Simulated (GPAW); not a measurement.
**Work function of 1T-CdClI monolayer at several levels**

Wanted: work functions and dipole of 1T-CdClI monolayer, with the cost of each level. Where a layer proves gapped, the work function hangs on where the smearing puts the Fermi level, and the band edges take its place.

Program: GPAW 26.7.0. Level of theory: GPAW, PAW setups; layer in a repeated cell with vacuum, relaxation of atoms and in-plane cell, in the first sound run; inputs show where later runs differ. Results are calculated unless marked as measured.

### Step 1. Set-up

The cell holds 3 atoms: 1 I, 1 Cd and 1 Cl. Its edges and angles: a = 4.120 Å, b = 4.120 Å, c = 16.329 Å, α = 90.0°, β = 90.0°, γ = 120.0°. Vacuum lies along c.

### Step 2. Relaxation

The atoms are relaxed first, since the surface dipole, and with it the work function, follows the positions of the outer layers.

File run.py:

```python
import json
import numpy as np
from ase import Atoms
from ase.filters import FrechetCellFilter
from ase.optimize import BFGS
from gpaw import GPAW, PW

slab = Atoms(
    ['I', 'Cd', 'Cl'],
    positions=[
        [2.06000, 1.18934, 7.00000],
        [0.00000, 0.00000, 8.43497],
        [-0.00000, 2.37868, 9.32940]],
    cell=[[4.12, 0.0, 0.0], [-2.06, 3.56802, 0.0], [0.0, 0.0, 16.3294]],
    pbc=[True, True, True])

slab.calc = GPAW(mode=PW(600), xc='PBE', kpts={'size': (9, 9, 1), 'gamma': True},
                 occupations={'name': 'fermi-dirac', 'width': 0.05}, nbands='160%',
                 convergence={'density': 1e-05}, maxiter=200,
                 symmetry={'tolerance': 1e-3}, txt='slab.txt')
result = {}
# The in-plane cell is free; stress needs a cell that repeats along all three vectors
path = []
opt = BFGS(FrechetCellFilter(slab, mask=[1, 1, 0, 0, 0, 1]), maxstep=0.2)
opt.attach(lambda: path.append((slab.get_potential_energy(), slab.positions.tolist(), slab.get_forces().tolist())))
result['relaxed'] = bool(opt.run(fmax=0.02, steps=45))
result['path'] = path
result['cell'] = slab.cell.tolist()
print('in-plane lattice', slab.cell.cellpar().round(4)[[0, 1, 5]])
energy = slab.get_potential_energy()
fermi = slab.calc.get_fermi_level()
v = slab.calc.get_electrostatic_potential().mean((0, 1)) - fermi
n = slab.calc.get_pseudo_density().mean((0, 1))
L = slab.cell[2, 2]
z = np.arange(len(v)) * L / len(v)
low, high = slab.positions[:, 2].min(), slab.positions[:, 2].max()
below, above = np.interp([low - 4.8, high + 4.8], z, v)
slopes = [np.interp(x, z, np.gradient(v, z)) for x in (low - 4.8, high + 4.8)]
eps = np.array([[slab.calc.get_eigenvalues(k, s) for k in range(len(slab.calc.get_ibz_k_points()))]
                for s in range(slab.calc.get_number_of_spins())]) - fermi
top, bottom = eps[eps < 0].max(), eps[eps > 0].min()
dipole = slab.get_dipole_moment()[2]
print(f'energy {energy:.4f} eV, Fermi level {fermi:.4f} eV, dipole {dipole:.5f} e A')
print(f'potential 4.8 A off the faces, from the Fermi level: lower {below:.4f} eV, upper {above:.4f} eV')
print(f'slope of the potential there: lower {slopes[0]:.5f}, upper {slopes[1]:.5f} eV/A')
print(f'nearest levels on the mesh: {top:.4f} and {bottom:.4f} eV')
print('magnetic moment', round(slab.get_magnetic_moment(), 3))
result.update(energy=energy, fermi=fermi, dipole=dipole, below=below, above=above, slopes=slopes, edges=[top, bottom],
              z=z.tolist(), v=v.tolist(), n=n.tolist(), positions=slab.positions.tolist(),
              forces=slab.get_forces(apply_constraint=False).tolist(), moments=slab.get_magnetic_moments().tolist())
json.dump(result, open('result.json', 'w'))
```

The run is started by

```sh
$ OMP_NUM_THREADS=1 OPENBLAS_NUM_THREADS=1 python run.py
```

Output:

```text
Step          Energy          fmax
BFGS:    0       -5.689992        2.678791
BFGS:    1       -5.990867        2.072730
BFGS:    2       -6.498631        0.840285
BFGS:    3       -6.549211        0.513116
BFGS:    4       -6.563328        0.364867
BFGS:    5       -6.576321        0.442582
BFGS:    6       -6.601051        0.486862
BFGS:    7       -6.626424        0.405553
BFGS:    8       -6.644665        0.351484
BFGS:    9       -6.653068        0.360486
BFGS:   10       -6.657192        0.290635
BFGS:   11       -6.662560        0.197945
BFGS:   12       -6.666233        0.082518
BFGS:   13       -6.667225        0.022227
BFGS:   14       -6.667316        0.002775
in-plane lattice [  4.1362   4.1362 120.    ]
energy -6.6673 eV, Fermi level -1.6415 eV, dipole -0.05551 e A
potential 4.8 A off the faces, from the Fermi level: lower 5.0124 eV, upper 5.1621 eV
slope of the potential there: lower -0.04168, upper -0.04154 eV/A
nearest levels on the mesh: -1.2978 and 1.1188 eV
magnetic moment 0.0
```

The job ended after 5.8 min (1 thread of AMD EPYC 7B13 (Zen 3), shared host; peak memory 0.39 GiB).

This step gave:

| Item | Value |
| --- | --- |
| dipole along the normal | -0.05551 e·Å |
| levels nearest the Fermi level on the mesh | -1.298, 1.119 eV from the Fermi level |

Electrostatic potential energy of an electron (without an applied field's), less the Fermi level, planar mean against z:

```
z (Å)  electrostatic potential energy of an electron (without an applied field's), less the Fermi level, planar mean (eV)
  0.0                                                                                                                5.09
  0.5                                                                                                                5.07
  1.0                                                                                                                5.05
  1.5                                                                                                                5.03
  2.0                                                                                                                5.00
  2.5                                                                                                                4.98
  3.0                                                                                                                4.96
  3.5                                                                                                                4.94
  4.0                                                                                                                4.90
  4.5                                                                                                                4.80
  5.0                                                                                                                4.44
  5.5                                                                                                                2.91
  6.0                                                                                                               -2.96
  6.5                                                                                                               -13.9
  7.0                                                                                                               -9.08
  7.5                                                                                                               -2.05
  8.0                                                                                                               -5.80
  8.5                                                                                                               -9.80
  9.0                                                                                                               -3.98
  9.5                                                                                                               -7.59
 10.0                                                                                                               -5.89
 10.5                                                                                                                2.72
 11.0                                                                                                                4.81
 11.5                                                                                                                5.19
 12.0                                                                                                                5.25
 12.5                                                                                                                5.24
 13.0                                                                                                                5.23
 13.5                                                                                                                5.21
 14.0                                                                                                                5.18
 14.5                                                                                                                5.16
 15.0                                                                                                                5.14
 15.5                                                                                                                5.12
 16.0                                                                                                                5.10
```

The pseudo valence density, planar mean by z:

z (Å), pseudo valence density, planar mean (e/Å³) and a bar:
```
        3      0.000 
        4      0.001 
        5      0.022 #
        6      0.238 ################
        7      0.271 ##################
        8      0.446 ##############################
        9      0.382 ##########################
       10      0.319 #####################
       11      0.031 ##
       12      0.001 
       13      0.000
```

The relaxation lowered the energy of the cell by 0.977 eV (energies extrapolated to zero smearing; the optimiser's log prints free energies). The largest force left on a free atom is 0.0028 eV/Å.

### Step 3. The slab's potential

The work function is the vacuum plateau of the electrostatic potential less the Fermi level; a dipole layer lets the two faces have plateaus of their own.

This step: GPAW, PAW setups; slab in vacuum (GPAW 26.7.0).

The cell differs from the one that the last finished run ended in (c 16.329 → 17.130 Å).

run.py, as its differences from that of step 2:

```diff
@@ -3,4 +3,2 @@
 from ase import Atoms
-from ase.filters import FrechetCellFilter
-from ase.optimize import BFGS
 from gpaw import GPAW, PW
@@ -10,21 +8,14 @@
     positions=[
-        [2.06000, 1.18934, 7.00000],
-        [0.00000, 0.00000, 8.43497],
-        [-0.00000, 2.37868, 9.32940]],
-    cell=[[4.12, 0.0, 0.0], [-2.06, 3.56802, 0.0], [0.0, 0.0, 16.3294]],
-    pbc=[True, True, True])
+        [2.06808, 1.19400, 7.00000],
+        [-0.00000, 0.00000, 8.78542],
+        [0.00000, 2.38801, 10.12952]],
+    cell=[[4.13616, -0.0, 0.0], [-2.06808, 3.58201, 0.0], [0.0, 0.0, 17.1295]],
+    pbc=[True, True, False])
 
-slab.calc = GPAW(mode=PW(600), xc='PBE', kpts={'size': (9, 9, 1), 'gamma': True},
+slab.calc = GPAW(mode=PW(400), xc='PBE', kpts={'size': (9, 9, 1), 'gamma': True},
                  occupations={'name': 'fermi-dirac', 'width': 0.05}, nbands='160%',
                  convergence={'density': 1e-05}, maxiter=200,
+                 poissonsolver={'dipolelayer': 'xy'},
                  symmetry={'tolerance': 1e-3}, txt='slab.txt')
 result = {}
-# The in-plane cell is free; stress needs a cell that repeats along all three vectors
-path = []
-opt = BFGS(FrechetCellFilter(slab, mask=[1, 1, 0, 0, 0, 1]), maxstep=0.2)
-opt.attach(lambda: path.append((slab.get_potential_energy(), slab.positions.tolist(), slab.get_forces().tolist())))
-result['relaxed'] = bool(opt.run(fmax=0.02, steps=45))
-result['path'] = path
-result['cell'] = slab.cell.tolist()
-print('in-plane lattice', slab.cell.cellpar().round(4)[[0, 1, 5]])
 energy = slab.get_potential_energy()
```

Output:

```text
energy -6.5331 eV, Fermi level -1.7605 eV, dipole -0.03977 e A
potential 4.8 A off the faces, from the Fermi level: lower 4.8054 eV, upper 5.2923 eV
slope of the potential there: lower -0.00014, upper 0.00005 eV/A
nearest levels on the mesh: -1.3547 and 1.0695 eV
magnetic moment 0.0
```

Wall time 12 s (1 thread); peak memory 0.21 GiB.

Numbers from this step:

```
dipole along the normal                    : -0.03977 e·Å
levels nearest the Fermi level on the mesh : -1.355, 1.070 eV from the Fermi level
upper work function                        : 5.292 eV
lower work function                        : 4.805 eV
upper ionisation energy                    : 6.647 eV
```

Electrostatic potential energy of an electron (without an applied field's), less the Fermi level, planar mean against z:

```
z (Å)  electrostatic potential energy of an electron (without an applied field's), less the Fermi level, planar mean (eV)
  0.0                                                                                                                5.05
  0.5                                                                                                                4.81
  1.0                                                                                                                4.81
  1.5                                                                                                                4.81
  2.0                                                                                                                4.81
  2.5                                                                                                                4.81
  3.0                                                                                                                4.81
  3.5                                                                                                                4.80
  4.0                                                                                                                4.80
  4.5                                                                                                                4.77
  5.0                                                                                                                4.66
  5.5                                                                                                                4.17
  6.0                                                                                                                2.07
  6.5                                                                                                               -5.53
  7.0                                                                                                               -14.7
  7.5                                                                                                               -6.63
  8.0                                                                                                               -2.10
  8.5                                                                                                               -7.63
  9.0                                                                                                               -8.74
  9.5                                                                                                               -3.64
 10.0                                                                                                               -9.36
 10.5                                                                                                               -3.14
 11.0                                                                                                                3.52
 11.5                                                                                                                4.96
 12.0                                                                                                                5.23
 12.5                                                                                                                5.28
 13.0                                                                                                                5.29
 13.5                                                                                                                5.29
 14.0                                                                                                                5.29
 14.5                                                                                                                5.29
 15.0                                                                                                                5.29
 15.5                                                                                                                5.29
 16.0                                                                                                                5.29
 16.5                                                                                                                5.29
 17.0                                                                                                                5.14
```

Pseudo valence density, planar mean against z:

```
z (Å)  pseudo valence density, planar mean (e/Å³)
 0.00                                           0
 0.64                                           0
 1.07                                           0
 1.71                                           0
 2.36                                      2.6e-6
 3.00                                      1.7e-5
 3.43                                      6.2e-5
 4.07                                      4.3e-4
 4.71                                     0.00292
 5.35                                      0.0199
 5.78                                      0.0672
 6.42                                       0.251
 7.07                                       0.137
 7.49                                       0.296
 8.14                                       0.290
 8.78                                       0.819
 9.42                                       0.372
 9.85                                       0.371
10.49                                       0.308
11.13                                      0.0686
11.56                                      0.0165
12.20                                     0.00193
12.85                                      2.4e-4
13.49                                      2.8e-5
13.92                                      6.2e-6
14.56                                      2.3e-6
15.20                                           0
15.84                                      9.5e-7
16.27                                      8.4e-7
16.92                                           0
```

The layer is gapped, so the Fermi level lies somewhere inside the gap, set by smearing and numerics, and these work functions are no property of the material; the band edges below the vacuum level are. The potential is flat to 1.4e-4 eV/Å where it is read, so the vacuum is wide enough.

(Part 1 of 3 ends here.)

[Logs are printed without paths, hosts, clocks, repeated set-up lines and the standing remarks that a program may print on its own settings, such as how far it seeks lower states.]

[Hosts, paths, dates, database ids (printed as entryN), source tags and the programs' standing remarks are cut or masked in the printed files.]
